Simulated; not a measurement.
# A low-energy model for BaCoS3 (cubic perovskite) (Pm-3m): bands, U and J

How strongly is the local Coulomb interaction screened in BaCoS3 (cubic perovskite) (Pm-3m)?

Program: an electronic-structure code. Level of theory: non-magnetic LDA, then constrained RPA, plane waves, PAW. Results are calculated unless marked as measured.

The structure was built from a prototype and need not be the compound's stable phase.

## 1. Starting point

The structure is cubic, space group Pm-3m (No. 221). The conventional cell has a = 4.517 Å, b = 4.517 Å, c = 4.517 Å, α = 90.00°, β = 90.00°, γ = 90.00°. Ba has 12 S at 3.19 Å nearest. Nearest to Co lie 6 S at 2.26 Å. Nearest to S lie 2 Co at 2.26 Å and 4 Ba at 3.19 Å. Farther neighbours and most contacts between anions are not listed.

The structure was relaxed with LDA. The structure type comes from a generator and need not be one that this composition takes. The structure was generated from a model, not taken from a measurement. The runs that relaxed it are not among those shown. The program's search for lower electronic states was switched off, so nothing shows that the state found is the lowest. Spin-orbit coupling is left out unless a step names it. The default PAW set here is soft_2. Its files were made with PBE.

## 2. LDA bands and orbital weights

This step: DFT, LDA, plane waves, PAW.

input.yaml

```yaml
crystal:
  lattice:
    - [0.0, -4.51670868, 0.0]
    - [0.0, 0.0, 4.51670868]
    - [-4.51670868, 0.0, 0.0]
  atoms:
    - { symbol: Ba, position: [0.0, 0.0, 0.0] }
    - { symbol: Co, position: [0.5, 0.5, 0.5] }
    - { symbol: S, position: [0.5, 0.5, 0.0] }
    - { symbol: S, position: [0.5, 0.0, 0.5] }
    - { symbol: S, position: [0.0, 0.5, 0.5] }
kpoints:
  mp_grid: { grid: [6, 6, 6] }
  band_path:
    path:
      - [[0.0, 0.0, 0.0], [0.0, 0.5, 0.0], [0.5, 0.5, 0.0], [0.0, 0.0, 0.0], [0.5, 0.5, 0.5], [0.0, 0.5, 0.0]]
      - [[0.5, 0.5, 0.5], [0.5, 0.5, 0.0]]
    npoints: 10
hamiltonian:
  xc: lda
scf:
  occupations: { method: gaussian, width: 0.08 }
  n_extra_bands: 19
  max_iter: 150
  lower_state_search: "off"
output:
  eigenvalues: true
  forces: true
  stress: true
  fatbands: true
  write_density: true
  write_potential: true
  elf: true
  volumetric_format: npy
```

Launch:

```
dft run input.yaml --threads 4 --pin off --max-ram 9216MiB --backend cpu --events-out ev --progress --plain --runs-dir out
```

Numbers of over 12 decimals in the logs are rounded to 6 here.

The log of the run:

```text
scf.n_extra_bands = 19 over 23 filled bands (N_el = 45.0): the run solves 42 bands
Engine: dft, aarch64-unknown-linux-gnu
Pseudopotentials: kind: paw
Pseudopotential: Ba, paw, valence charge 10, recommended cutoff 420 eV (normal), Ba.paw
Pseudopotential: Co, paw, valence charge 17, recommended cutoff 420 eV (normal), Co.paw
Pseudopotential: S, paw, valence charge 6, recommended cutoff 420 eV (normal), S.paw
Functional definition: SPW92
  exchange = slater_x
  correlation = pw_c
Crystal: 5 atoms, lattice volume = 92.144 Å³
Basis set: ecut = 420 eV, 1791 PW (Γ)
Bands: 42, of which v1, the nominal top of the filled ones, is band 23 counted from 1 (22 counted from 0)
Symmetry: 48 space group operations
Space group: Pm-3m (ITA 221), of the structure as read, at distance tolerance 4.5e-5 Å
k-points: 20 of 216
Non-local potential: Ba, projectors of the file, l = 0: 3, l = 1: 2, l = 2: 2, l = 3: 2
Non-local potential: Co, projectors of the file, l = 0: 3, l = 1: 2, l = 2: 3, l = 3: 1
Non-local potential: S, projectors of the file, l = 0: 2, l = 1: 2, l = 2: 2
PAW form: soft (Blöchl's): semilocal exchange-correlation on the pseudo side does not see the compensation charge
PAW frozen core: Ba, regenerated for the run's functional, and the local potential with it (the file was generated under x = pbe(κ = 0.804, μ = 0.219515), c = pbe(β = 0.066725))
PAW frozen core: Co, regenerated for the run's functional, and the local potential with it (the file was generated under x = pbe(κ = 0.804, μ = 0.219515), c = pbe(β = 0.066725))
PAW frozen core: S, regenerated for the run's functional, and the local potential with it (the file was generated under x = pbe(κ = 0.804, μ = 0.219515), c = pbe(β = 0.066725))
PAW one-centre angular grid: Ba, 194 points (default); XC on 64 Gauss nodes
PAW one-centre angular grid: Co, 590 points (default); XC on 64 Gauss nodes
PAW one-centre angular grid: S, 110 points (default); XC on 64 Gauss nodes
Initial density: superposition of atomic densities (neutral atoms: chi_scale 0, normalization atom), corrected by the library's trained network
Initial wavefunctions: pseudopotential atomic-orbital guess
Functional: x = slater, c = lda
SCF iter   1: F=—  HF=-13455.395498 eV  |F-HF|=—  |Δ(HF+E_count)|=         —  Δρ=2.71e-2  dr2=7.24e-1  ethr=1.77e-3  ⟨swp⟩=6.4  Hψ=4343  notcnv=0  defer=160
preconditioner: auto → Kerker (q_TF=auto, 2.421 Å⁻¹)  [metal: Δε(μ)=0.065 eV  Ē_g=12.867 eV  σ=0.080 eV  W_gap=0.42  n_scr=26 (ndim 8)  ℏωp=22.9 eV  f_vac=0.000  D(μ)=4.83/eV (n_scr^D=32)]
SCF iter   2: F=—  HF=-13455.364728 eV  |F-HF|=—  |Δ(HF+E_count)|=   3.08e-2  Δρ=1.40e-2  dr2=2.09e-1  ethr=1.61e-3  ⟨swp⟩=1.0  Hψ=1000  notcnv=0  defer=195
SCF iter   3: F=—  HF=-13455.350138 eV  |F-HF|=—  |Δ(HF+E_count)|=   1.46e-2  Δρ=9.76e-4  dr2=9.25e-4  ethr=4.64e-4  ⟨swp⟩=2.0  Hψ=710  notcnv=0  defer=206
SCF iter   4: F=—  HF=-13455.349949 eV  |F-HF|=—  |Δ(HF+E_count)|=   1.89e-4  Δρ=4.48e-4  dr2=3.12e-4  ethr=2.06e-6  ⟨swp⟩=2.2  Hψ=990  notcnv=0  defer=206
SCF iter   5: F=—  HF=-13455.349898 eV  |F-HF|=—  |Δ(HF+E_count)|=   5.06e-5  Δρ=3.07e-4  dr2=7.97e-5  ethr=6.94e-7  ⟨swp⟩=2.5  Hψ=989  notcnv=0  defer=206
SCF iter   6: F=—  HF=-13455.349879 eV  |F-HF|=—  |Δ(HF+E_count)|=   1.92e-5  Δρ=1.43e-4  dr2=2.22e-5  ethr=1.77e-7  ⟨swp⟩=1.7  Hψ=822  notcnv=0  defer=206
SCF iter   7: F=—  HF=-13455.349877 eV  |F-HF|=—  |Δ(HF+E_count)|=   2.08e-6  Δρ=7.40e-5  dr2=5.83e-6  ethr=4.92e-8  ⟨swp⟩=1.2  Hψ=592  notcnv=0  defer=206
SCF iter   8: F=-13455.349876 eV  HF=-13455.349876 eV  |F-HF|=7.75e-8  |Δ(HF+E_count)|=   4.69e-7  Δρ=9.18e-6  dr2=8.57e-8  ethr=2.22e-10  ⟨swp⟩=16.4  Hψ=7052  notcnv=0
SCF 1 converged in 8 iterations: F = -13455.349876 eV  dr2 = 8.57e-8
  greatest PAW one-centre occupation: 1.002 electrons in one spin orbital (limit 2), on the Co atom at site 1 (counted from 0), in its partial waves of l = 1
NSCF: frozen V_eff on 62 k-points
SCF converged after 8 iterations
Free energy (F): -13455.349876 eV
Harris-Foulkes:  -13455.349876 eV  (|F-HF|=7.75e-8)
Internal energy: -13455.330285 eV  (E = F + TS)
E sigma→0 (E₀):  -13455.340081 eV
Entropy (-TS):   -0.019591 eV (-3.918 meV/atom)
Fermi energy:    9.982960 eV
--- Per-component energies (eV) ---
  E_band       = -334.730858
  E_kinetic    = 949.629774
  E_local      = -5004.751810  (includes V_loc(G=0)·N_el)
  E_nonlocal   = 613.027784
  E_hartree    = 2131.022858
  E_xc         = -616.170229
  E_vxc        = -607.440444  (∫ρ·V_xc dr)
  E_paw        = -8218.363474  (= ΣΔE_a)
  E_vpaw       = -547.265909  (= ΣTr[D̂ρ^β])
  E_aug_tail   = 0.000065  (compensation charges beyond the density's cutoff)
  E_ewald      = -3310.885612
  E_core_change = 1.160359  (= ΣΔE_core)
  E_smearing   = -0.019591  (= −TS)
  E_closure    = 0.000000  (closes the sum)
  Σ components = -13455.349876   (vs F -13455.349876, Δ=0.00e0)
--- Forces (eV/Å), atoms counted from 1 ---
  atom   1  Ba     0.00000000    -0.00000000    -0.00000000
  atom   2  Co    -0.00000000     0.00000000     0.00000000
  atom   3  S     -0.00000000     0.00000000     0.00000000
  atom   4  S      0.00000000    -0.00000000    -0.00000000
  atom   5  S      0.00000000     0.00000000     0.00000000
  max |Σ_I F_I| component: 1.90e-28 eV/Å
--- Stress (GPa, compression-positive) ---
        0.032607       0.000000       0.000000
        0.000000       0.032607       0.000000
        0.000000       0.000000       0.032607
  P = ⅓ Tr σ = 0.0326 GPa (0.326 kbar)
--- Band table (eV; the first three rows and the last of 20) ---
  k-point 0: bands = [... 19 lower, 8.6963, 9.1048, 9.1048, 10.2117, 10.2117, 10.2117, 12.8797, 12.8797, ... 15 higher]
  k-point 1: bands = [... 19 lower, 9.0956, 9.0956, 9.1497, 10.1651, 10.1651, 10.2952, 13.2350, 13.5999, ... 15 higher]
  k-point 2: bands = [... 19 lower, 9.1709, 9.2652, 9.2652, 10.1600, 10.1600, 10.5455, 14.1335, 14.4462, ... 15 higher]
  k-point 19: bands = [... 19 lower, 10.0362, 10.4946, 10.4946, 10.4946, 13.6794, 13.6794, 14.9933, 14.9933, ... 15 higher]
```

It took 3.8 s on 4 threads of Arm Neoverse V2, shared host; peak memory 0.44 GiB.

This step gave:

```yaml
pressure: 0.03261 GPa
```

Electronic bands along the path, in eV, zero at the Fermi level:

| point | band 19 | band 20 | band 21 | band 22 | band 23 | band 24 | band 25 | band 26 |
| --- | --- | --- | --- | --- | --- | --- | --- | --- |
| Γ | -1.29 | -1.29 | -0.88 | -0.88 | 0.23 | 0.23 | 0.23 | 2.90 |
| halfway | -1.60 | -0.82 | -0.76 | -0.76 | 0.17 | 0.17 | 0.44 | 3.64 |
| X | -1.58 | -0.81 | -0.72 | -0.72 | 0.20 | 0.20 | 0.67 | 4.55 |
| halfway | -1.58 | -0.90 | -0.31 | -0.30 | 0.02 | 0.08 | 2.12 | 5.71 |
| M | -1.56 | -0.32 | -0.27 | -0.09 | -0.09 | 0.36 | 3.63 | 5.52 |
| halfway | -1.41 | -0.79 | -0.57 | -0.38 | -0.29 | 0.02 | 1.66 | 4.17 |
| Γ | -1.29 | -1.29 | -0.88 | -0.88 | 0.23 | 0.23 | 0.23 | 2.90 |
| halfway | -1.02 | -0.52 | -0.51 | -0.38 | -0.38 | 1.59 | 1.59 | 4.62 |
| R | 0.05 | 0.05 | 0.51 | 0.51 | 0.51 | 3.70 | 3.70 | 5.01 |
| halfway | -0.80 | -0.77 | -0.35 | -0.12 | 0.22 | 1.43 | 2.33 | 5.30 |
| X | -1.58 | -0.81 | -0.72 | -0.72 | 0.20 | 0.20 | 0.67 | 4.55 |
| jump to R | 0.05 | 0.05 | 0.51 | 0.51 | 0.51 | 3.70 | 3.70 | 5.01 |
| halfway | -0.60 | -0.17 | 0.01 | 0.01 | 0.43 | 1.62 | 3.66 | 5.46 |
| M | -1.56 | -0.32 | -0.27 | -0.09 | -0.09 | 0.36 | 3.63 | 5.52 |

Of the projections kept (Co 3d, S 3p), the largest for each band there; the rest of the weight can lie on other orbitals:

| point | band 19 | band 20 | band 21 | band 22 | band 23 | band 24 | band 25 | band 26 |
| --- | --- | --- | --- | --- | --- | --- | --- | --- |
| Γ | S 3p 0.99 | S 3p 0.99 | Co 3d 0.88 | Co 3d 0.88 | S 3p 0.97 | S 3p 0.97 | S 3p 0.97 | Co 3d 0.03 |
| X | Co 3d 0.96 | Co 3d 0.90 | S 3p 0.97 | S 3p 0.97 | Co 3d 0.55 | Co 3d 0.55 | Co 3d 0.54 | - |
| M | S 3p 0.91 | Co 3d 0.82 | Co 3d 0.74 | Co 3d 0.67 | Co 3d 0.67 | S 3p 0.97 | S 3p 0.60 | Co 3d 0.01 |
| Γ | S 3p 0.99 | S 3p 0.99 | Co 3d 0.88 | Co 3d 0.88 | S 3p 0.97 | S 3p 0.97 | S 3p 0.97 | Co 3d 0.03 |
| R | Co 3d 0.72 | Co 3d 0.72 | S 3p 0.99 | S 3p 0.99 | S 3p 0.99 | S 3p 0.61 | S 3p 0.61 | - |
| X | Co 3d 0.96 | Co 3d 0.90 | S 3p 0.97 | S 3p 0.97 | Co 3d 0.55 | Co 3d 0.55 | Co 3d 0.54 | - |

Electrostatic potential energy in the ac plane at fractional y = 0.500, with atoms of Co and S within 0.2 Å of it. With pseudopotentials it is smooth inside the atoms' cores, unlike the true potential.

Values in eV, 14 rows by 14 columns, each cell a mean:
```
 14  14  14  12   3 -20 -27 -24 -28 -11   8  13  14  14
 14  14  14  13   8  -6 -21 -24 -16   1  10  14  14  14
 13  13  14  13  12   7   0  -2   3   9  12  14  14  13
  6   9  11  13  12   9   4   3   6  10  12  12  10   8
-14  -7   5  10   9  -1 -15 -20 -10   4  10   9   1 -11
-27 -26  -8   6   2 -20 -39 -42 -34 -10   6   3 -16 -28
-19 -27 -17   4  -3 -32 -42 -42 -42 -20   3  -2 -24 -24
-23 -28 -13   5  -1 -27 -41 -42 -39 -15   4   0 -21 -27
-24 -16   0   9   7  -8 -27 -32 -20  -1   9   7  -6 -20
  1   5  10  12  11   7  -1  -3   2   9  12  12   8   3
 11  12  13  13  12   9   5   4   6  10  13  13  13  12
 14  14  14  13  10   0 -13 -17  -8   5  11  14  14  14
 14  14  14  12   5 -16 -28 -27 -26  -7   9  13  14  14
 14  14  14  11   1 -24 -23 -19 -27 -14   6  13  14  14
```
Columns run along a (4.5 Å; values clipped at the 3rd and 97th percentile), rows up along c (4.5 Å). Atoms in or near the plane, at fractional coordinates: Co at (0.50, 0.50), S at (0.50, 0.00), S at (0.00, 0.50).

Valence density in the ac plane at fractional y = 0.500, with atoms of Co and S within 0.2 Å of it. It is the smooth field of the valence electrons, not physical close to the nuclei.

Ten steps, logarithmic in the rise over the least value, from '_' (0 e/Å³) to '@' (39 e/Å³), each cell a mean:
```
________..::::::::::..______
________..::::::::....______
__________..::::....________
....______..........____....
::::......::----::........::
::::::....==**##++::....::::
..::::..::++@@@@##--..::::::
::::::..::==%%@@**--..::::::
::::::....::==++==::....::::
::....____..::::....____....
__________..........________
________..::::::::..________
________..::::::::::..______
________::::::..::::..______
```
Columns run along a (4.5 Å), rows up along c (4.5 Å). Atoms in or near the plane, at fractional coordinates: Co at (0.50, 0.50), S at (0.50, 0.00), S at (0.00, 0.50).

(Part 1 of 2 ends here.)

[Paths, hosts, dates, memory and timing lines, banners, echoed tables and standing remarks are left out of the program output.]

[Logs are printed without paths, hosts, clocks, repeated set-up lines and the standing remarks that a program may print on its own settings, such as how far it seeks lower states.]

[Runs of the session that timed out or met a known fault of the program may be left out.]

[Hosts, paths, dates, database ids (printed as entryN), source tags and the programs' standing remarks are cut or masked in the printed files.]
